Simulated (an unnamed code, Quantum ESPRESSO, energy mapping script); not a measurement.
**CrTe in the zinc-blende structure: exchange couplings from total energies**

Aim: the exchange couplings of CrTe in the zinc-blende structure from the energies of a few collinear orders, and the ordering temperature that they give.

Calculated with Quantum ESPRESSO 7.5; PBE with U = 3.85 eV on Cr d, ortho-atomic projectors; plane waves, U on orthogonalised atomic orbitals unless named otherwise, collinear spin, no spin–orbit coupling.

### 1. Starting point

It takes space group F-43m (No. 216, cubic). Conventional cell: a = 6.268 Å, b = 6.268 Å, c = 6.268 Å, α = 90.00°, β = 90.00°, γ = 90.00°. Cr has 4 Te at 2.71 Å nearest. Te has 4 Cr at 2.71 Å nearest. zincblende prototype, lattice guessed from radii. Farther neighbours and most contacts between anions are not listed.

Coordinates:

```cif
data_structure
_symmetry_space_group_name_H-M 'F-43m'
_symmetry_Int_Tables_number 216
_cell_length_a 6.2680
_cell_length_b 6.2680
_cell_length_c 6.2680
_cell_angle_alpha 90.000
_cell_angle_beta 90.000
_cell_angle_gamma 90.000
_cell_volume 246.26
loop_
_atom_site_label
_atom_site_type_symbol
_atom_site_symmetry_multiplicity
_atom_site_Wyckoff_symbol
_atom_site_fract_x
_atom_site_fract_y
_atom_site_fract_z
_atom_site_occupancy
Cr1 Cr 4 a 0.00000 0.00000 0.00000 1
Te1 Te 4 d 0.25000 0.25000 0.75000 1
```

This cell was built for the study (zincblende prototype, lattice guessed from radii), not taken from an experiment; the compound need not form in this structure.

The cell was relaxed beforehand in the unnamed code under PBEsol with U = 3.68 eV on Cr d, ortho-atomic projectors, from parallel moments.

The U corrects the self-interaction that lets semilocal functionals spread d and f electrons too far. Its value here is typed, not computed. These runs use Quantum ESPRESSO.

### 2. Probe run

One run in the crystal's own cell, under PBE with U = 2.8 eV on Cr d, ortho-atomic projectors, Quantum ESPRESSO with GBRV potentials, shows which elements keep a moment. Transition or f elements with 0.3 μB or more enter the spin model; moments induced on other atoms do not.

File pw.in:

```
&control
  calculation = 'scf'
  prefix = 'pw'
  outdir = './tmp/'
  pseudo_dir = './pseudo/'
  verbosity = 'low'
/
&system
  ibrav = 0
  nat = 2
  ntyp = 2
  ecutwfc = 45
  ecutrho = 360
  nbnd = 20
  occupations = 'smearing'
  smearing = 'fd'
  degauss = 0.00367493
  nspin = 2
  starting_magnetization(1) = 0.2143
/
&electrons
  conv_thr = 5.0e-09
  electron_maxstep = 120
  mixing_beta = 0.3
  mixing_mode = 'plain'
/
ATOMIC_SPECIES
  Cr 51.9961 Cr.upf
  Te 127.6000 Te.upf
CELL_PARAMETERS angstrom
  0.00000000 3.13401183 3.13401183
  3.13401183 0.00000000 3.13401183
  3.13401183 3.13401183 0.00000000
ATOMIC_POSITIONS crystal
  Cr 0.00000000 0.00000000 0.00000000
  Te 0.25000000 0.25000000 0.25000000
K_POINTS automatic
  6 6 6 0 0 0
HUBBARD {ortho-atomic}
U Cr-3d 2.8
```

Started as:

```console
> OMP_NUM_THREADS=1 mpirun -n 8 pw.x -nk 8 -in pw.in > pw.out
```

Output:

```text
Program PWSCF v.7.5 starts
[...]
unit-cell volume          =     415.4593 (a.u.)^3
     number of atoms/cell      =            2
[...]
number of electrons       =        20.00
     number of Kohn-Sham states=           20
     kinetic-energy cutoff     =      45.0000  Ry
     charge density cutoff     =     360.0000  Ry
     scf convergence threshold =      5.0E-09
[...]
Exchange-correlation= SLA  PW   PBE  PBE
[...]
Hubbard projectors: ortho-atomic
     Hubbard parameters of DFT+U (Dudarev formulation) in eV:
[...]
atomic species   magnetization
[...]
24 Sym. Ops. (no inversion) found
[...]
number of k points=    16  Fermi-Dirac smearing, width (Ry)=  0.0037
[...]
Number of occupied Hubbard levels =    3.4000
     Atomic wfc used for Hubbard projectors are orthogonalized
[...]
iteration #  1     ecut=    45.00 Ry     beta= 0.30
[...]
Number of occupied Hubbard levels =    3.7205
[...]
total energy              =    -201.56298300 Ry
     estimated scf accuracy    <       1.03685367 Ry
     total magnetization       =     3.78 Bohr mag/cell
     absolute magnetization    =     3.86 Bohr mag/cell
     iteration #  2     ecut=    45.00 Ry     beta= 0.30
[...]
total energy              =    -201.84156933 Ry
     estimated scf accuracy    <       0.29396774 Ry
     total magnetization       =     4.00 Bohr mag/cell
     absolute magnetization    =     4.58 Bohr mag/cell
     iteration #  3     ecut=    45.00 Ry     beta= 0.30
[...]
total energy              =    -201.88760949 Ry
     estimated scf accuracy    <       0.02743971 Ry
     total magnetization       =     4.00 Bohr mag/cell
     absolute magnetization    =     4.47 Bohr mag/cell
[...]
total energy              =    -201.89651907 Ry
[...]
iteration # 10     ecut=    45.00 Ry     beta= 0.30
[...]
total energy              =    -201.89651920 Ry
     estimated scf accuracy    <          7.2E-09 Ry
     total magnetization       =     4.00 Bohr mag/cell
     absolute magnetization    =     4.71 Bohr mag/cell
     iteration # 11     ecut=    45.00 Ry     beta= 0.30
[...]
Magnetic moment per site  (integrated on atomic sphere of radius R)
     atom   1 (R=0.253)  charge= 12.4397  magn=  3.8532
     atom   2 (R=0.253)  charge=  3.2377  magn= -0.2475
     End of self-consistent calculation
[...]
0.000  0.000  0.000  0.015 -0.000
       0.000  0.000  0.000 -0.000  0.049
     Number of occupied Hubbard levels =    4.5957
 ------ SPIN UP ------------
          k = 0.0000 0.0000 0.0000 (  2085 PWs)   bands (ev):
   -66.2982 -37.6937 -37.6937 -37.6937  -5.5804   2.6179   2.6179   2.6179
     3.7298   3.7298   7.5492   7.5492   7.5492   7.8575  11.0512  11.0512
    11.0512  15.2310  15.9543  15.9552
          k = 0.1179 0.1179-0.1179 (  2112 PWs)   bands (ev):
   -66.2982 -37.6942 -37.6938 -37.6938  -5.4362   2.3532   2.6642   2.6642
[...]
11.4665  14.8857  14.8857  15.3140
          k = 0.2357 0.2357-0.2357 (  2102 PWs)   bands (ev):
[...]
12.6333  14.9037  15.4139  15.4139
          k =-0.3536-0.3536 0.3536 (  2120 PWs)   bands (ev):
[...]
k = 0.2357 0.0000-0.0000 (  2105 PWs)   bands (ev):
[...]
k =-0.2357-0.4714 0.4714 (  2120 PWs)   bands (ev):
[...]
k =-0.1179-0.3536 0.3536 (  2122 PWs)   bands (ev):
[...]
k = 0.0000-0.2357 0.2357 (  2109 PWs)   bands (ev):
[...]
k =-0.7071 0.0000 0.0000 (  2100 PWs)   bands (ev):
[...]
k =-0.7071 0.2357 0.0000 (  2138 PWs)   bands (ev):
[...]
------ SPIN DOWN ----------
          k = 0.0000 0.0000 0.0000 (  2085 PWs)   bands (ev):
[...]
k = 0.3536 0.1179-0.1179 (  2106 PWs)   bands (ev):
[...]
k = 0.0000-0.2357 0.2357 (  2109 PWs)   bands (ev):
[...]
k = 0.4714 0.0000-0.0000 (  2108 PWs)   bands (ev):
[...]
k =-0.7071 0.0000 0.0000 (  2100 PWs)   bands (ev):
[...]
k =-0.2357-0.4714 0.7071 (  2113 PWs)   bands (ev):
[...]
k =-0.1179-0.3536 0.5893 (  2122 PWs)   bands (ev):
[...]
14.5487  15.9804  17.5804  18.5956
          k =-0.7071 0.2357 0.0000 (  2138 PWs)   bands (ev):
   -62.2098 -33.6619 -33.6605 -33.6602  -4.8832   2.3144   3.1624   3.5697
     8.0563   9.0443   9.8234   9.9583  10.4038  12.1107  12.5748  14.1040
    14.4042  17.6946  18.4522  18.5651
     the Fermi energy is     5.7543 ev
!    total energy              =    -201.89651924 Ry
     estimated scf accuracy    <          4.7E-09 Ry
     smearing contrib. (-TS)   =      -0.00053698 Ry
     internal energy E=F+TS    =    -201.89598226 Ry
     The total energy is F=E-TS. E is the sum of the following terms:
     one-electron contribution =    -136.62504203 Ry
     hartree contribution      =      72.97660618 Ry
     xc contribution           =     -37.14045149 Ry
     ewald contribution        =    -101.17590687 Ry
     Hubbard energy            =       0.06881194 Ry
     total magnetization       =     4.00 Bohr mag/cell
     absolute magnetization    =     4.71 Bohr mag/cell
     convergence has been achieved in  11 iterations
=------------------------------------------------------------------------------=
   JOB DONE.
=------------------------------------------------------------------------------=
```

It took 6.2 s on 8 MPI ranks of Arm Neoverse V2, shared host; peak memory 0.8 GiB.

Spin moment in the sphere by atom:

```
atom  spin moment in the sphere (μB)
 Cr1                            3.85
 Te2                           -0.25
```

The run ends ferromagnetic; Cr carries the moments.

### 3. Parallel start in cell A (4 atoms)

The parallel order is the zero of energy for this cell and mesh.

The potential files are GBRV's for PBE; pw.x takes the functional from them.

File pw.in:

```
&control
  calculation = 'scf'
  prefix = 'pw'
  outdir = './tmp/'
  pseudo_dir = './pseudo/'
  verbosity = 'low'
/
&system
  ibrav = 0
  nat = 4
  ntyp = 2
  ecutwfc = 45
  ecutrho = 360
  nbnd = 35
  occupations = 'smearing'
  smearing = 'fd'
  degauss = 0.00367493
  nspin = 2
  starting_magnetization(1) = 0.2143
/
&electrons
  conv_thr = 1.0e-08
  electron_maxstep = 120
  mixing_beta = 0.3
  mixing_mode = 'plain'
/
ATOMIC_SPECIES
  Cr 51.9961 Cr.upf
  Te 127.6000 Te.upf
CELL_PARAMETERS angstrom
  0.00000000 -3.13401183 -3.13401183
  -3.13401183 0.00000000 -3.13401183
  3.13401183 3.13401183 -6.26802366
ATOMIC_POSITIONS crystal
  Cr 0.50000000 0.50000000 0.50000000
  Cr 0.00000000 0.00000000 0.00000000
  Te 0.12500000 0.12500000 0.62500000
  Te 0.62500000 0.62500000 0.12500000
K_POINTS automatic
  8 8 8 0 0 0
HUBBARD {ortho-atomic}
U Cr-3d 3.85
```

Output:

```text
[banner, memory and clock lines left out]
Program PWSCF v.7.5 starts
[...]
unit-cell volume          =     830.9186 (a.u.)^3
     number of atoms/cell      =            4
[...]
number of electrons       =        40.00
     number of Kohn-Sham states=           35
     kinetic-energy cutoff     =      45.0000  Ry
     charge density cutoff     =     360.0000  Ry
     scf convergence threshold =      1.0E-08
[...]
Exchange-correlation= SLA  PW   PBE  PBE
[...]
Hubbard projectors: ortho-atomic
     Hubbard parameters of DFT+U (Dudarev formulation) in eV:
[...]
atomic species   magnetization
[...]
6 Sym. Ops. (no inversion) found
[...]
number of k points=    65  Fermi-Dirac smearing, width (Ry)=  0.0037
[...]
Number of occupied Hubbard levels =    6.8000
     Atomic wfc used for Hubbard projectors are orthogonalized
[...]
iteration #  1     ecut=    45.00 Ry     beta= 0.30
[...]
Number of occupied Hubbard levels =    7.6040
[...]
total energy              =    -403.16344971 Ry
     estimated scf accuracy    <       1.81030245 Ry
     total magnetization       =     7.85 Bohr mag/cell
     absolute magnetization    =     8.05 Bohr mag/cell
     iteration #  2     ecut=    45.00 Ry     beta= 0.30
[...]
total energy              =    -403.65819234 Ry
     estimated scf accuracy    <       0.39860418 Ry
     total magnetization       =     8.00 Bohr mag/cell
     absolute magnetization    =     9.35 Bohr mag/cell
     iteration #  3     ecut=    45.00 Ry     beta= 0.30
[...]
total energy              =    -403.72643083 Ry
     estimated scf accuracy    <       0.06207170 Ry
     total magnetization       =     8.00 Bohr mag/cell
     absolute magnetization    =     9.15 Bohr mag/cell
     iteration #  4     ecut=    45.00 Ry     beta= 0.30
[...]
total energy              =    -403.74064000 Ry
     estimated scf accuracy    <       0.00689508 Ry
     total magnetization       =     8.00 Bohr mag/cell
     absolute magnetization    =     9.32 Bohr mag/cell
     iteration #  5     ecut=    45.00 Ry     beta= 0.30
[...]
total energy              =    -403.74259957 Ry
     estimated scf accuracy    <       0.00290212 Ry
     total magnetization       =     8.00 Bohr mag/cell
     absolute magnetization    =     9.54 Bohr mag/cell
     iteration #  6     ecut=    45.00 Ry     beta= 0.30
[...]
total energy              =    -403.74290821 Ry
     estimated scf accuracy    <       0.00127093 Ry
     total magnetization       =     8.00 Bohr mag/cell
     absolute magnetization    =     9.55 Bohr mag/cell
     iteration #  7     ecut=    45.00 Ry     beta= 0.30
[...]
total energy              =    -403.74327512 Ry
     estimated scf accuracy    <       0.00025027 Ry
     total magnetization       =     8.00 Bohr mag/cell
     absolute magnetization    =     9.58 Bohr mag/cell
     iteration #  8     ecut=    45.00 Ry     beta= 0.30
[...]
total energy              =    -403.74330241 Ry
     estimated scf accuracy    <       0.00004920 Ry
     total magnetization       =     8.00 Bohr mag/cell
     absolute magnetization    =     9.60 Bohr mag/cell
     iteration #  9     ecut=    45.00 Ry     beta= 0.30
[...]
total energy              =    -403.74331416 Ry
     estimated scf accuracy    <       0.00000194 Ry
     total magnetization       =     8.00 Bohr mag/cell
     absolute magnetization    =     9.61 Bohr mag/cell
     iteration # 10     ecut=    45.00 Ry     beta= 0.30
[...]
total energy              =    -403.74331462 Ry
     estimated scf accuracy    <       0.00000233 Ry
     total magnetization       =     8.00 Bohr mag/cell
     absolute magnetization    =     9.62 Bohr mag/cell
     iteration # 11     ecut=    45.00 Ry     beta= 0.30
[...]
total energy              =    -403.74331506 Ry
     estimated scf accuracy    <       0.00000003 Ry
     total magnetization       =     8.00 Bohr mag/cell
     absolute magnetization    =     9.62 Bohr mag/cell
     iteration # 12     ecut=    45.00 Ry     beta= 0.30
[...]
total energy              =    -403.74331510 Ry
     estimated scf accuracy    <       0.00000002 Ry
     total magnetization       =     8.00 Bohr mag/cell
     absolute magnetization    =     9.62 Bohr mag/cell
     iteration # 13     ecut=    45.00 Ry     beta= 0.30
[...]
Magnetic moment per site  (integrated on atomic sphere of radius R)
     atom   1 (R=0.253)  charge= 12.4548  magn=  3.9131
     atom   2 (R=0.253)  charge= 12.4548  magn=  3.9131
     atom   3 (R=0.253)  charge=  3.2363  magn= -0.2779
     atom   4 (R=0.253)  charge=  3.2363  magn= -0.2779
     End of self-consistent calculation
     =================== HUBBARD OCCUPATIONS ===================
     ------------------------ ATOM    1 ------------------------
     Tr[ns(  1)] (up, down, total) =   4.46243  0.14924  4.61167
     Atomic magnetic moment for atom   1 =   4.31320
     SPIN  1
     eigenvalues:
       0.853  0.853  0.855  0.951  0.951
     eigenvectors (columns):
       0.001  0.000 -0.000  0.203 -0.979
      -0.199 -0.792  0.577  0.001 -0.000
      -0.586  0.568  0.577 -0.001 -0.001
      -0.000  0.001  0.000  0.979  0.203
       0.785  0.224  0.577 -0.000  0.001
     occupation matrix ns (before diag.):
       0.951  0.000  0.000 -0.000 -0.000
       0.000  0.854  0.001  0.000  0.001
       0.000  0.001  0.854 -0.000  0.001
      -0.000  0.000 -0.000  0.951 -0.000
[...]
SPIN  2
     eigenvalues:
[...]
eigenvectors (columns):
[...]
occupation matrix ns (before diag.):
[...]
------------------------ ATOM    2 ------------------------
     Tr[ns(  2)] (up, down, total) =   4.46243  0.14924  4.61167
     Atomic magnetic moment for atom   2 =   4.31320
     SPIN  1
     eigenvalues:
[...]
eigenvectors (columns):
[...]
occupation matrix ns (before diag.):
[...]
SPIN  2
     eigenvalues:
[...]
eigenvectors (columns):
[...]
occupation matrix ns (before diag.):
       0.013 -0.000 -0.000 -0.000  0.000
      -0.000  0.041 -0.000 -0.000 -0.000
      -0.000 -0.000  0.041  0.000 -0.000
      -0.000 -0.000  0.000  0.013 -0.000
       0.000 -0.000 -0.000 -0.000  0.041
     Number of occupied Hubbard levels =    9.2233
     Number of k-points >= 100: set verbosity='high' to print the bands.
     the Fermi energy is     5.6418 ev
!    total energy              =    -403.74331512 Ry
     estimated scf accuracy    <          5.1E-09 Ry
     smearing contrib. (-TS)   =      -0.00141324 Ry
     internal energy E=F+TS    =    -403.74190189 Ry
     The total energy is F=E-TS. E is the sum of the following terms:
     one-electron contribution =    -273.50968099 Ry
     hartree contribution      =     146.28280567 Ry
     xc contribution           =     -74.33649680 Ry
     ewald contribution        =    -202.35181373 Ry
     Hubbard energy            =       0.17328397 Ry
     total magnetization       =     8.00 Bohr mag/cell
     absolute magnetization    =     9.62 Bohr mag/cell
     convergence has been achieved in  13 iterations
```

It took 54 s on 8 MPI ranks; peak memory 1.6 GiB; 7.2 min of CPU time.

Spin moment in the sphere by atom:

```
atom  spin moment in the sphere (μB)
 Cr1                            3.91
 Cr2                            3.91
 Te3                           -0.28
 Te4                           -0.28
```

The run ends ferromagnetic.

[end of part 1 of 2]

[Logs and program files are shortened in this print: banners, set-up blocks, solver, clock and traceback lines can be left out without a mark of their own.]

[Logs are printed without paths, hosts, clocks, repeated set-up lines and the standing remarks that a program may print on its own settings, such as how far it seeks lower states.]

[Hosts, paths, dates, database ids (printed as entryN), source tags and the programs' standing remarks are cut or masked in the printed files.]

[Where a cell is said to come from a database of computed structures, the database is the Materials Project.]
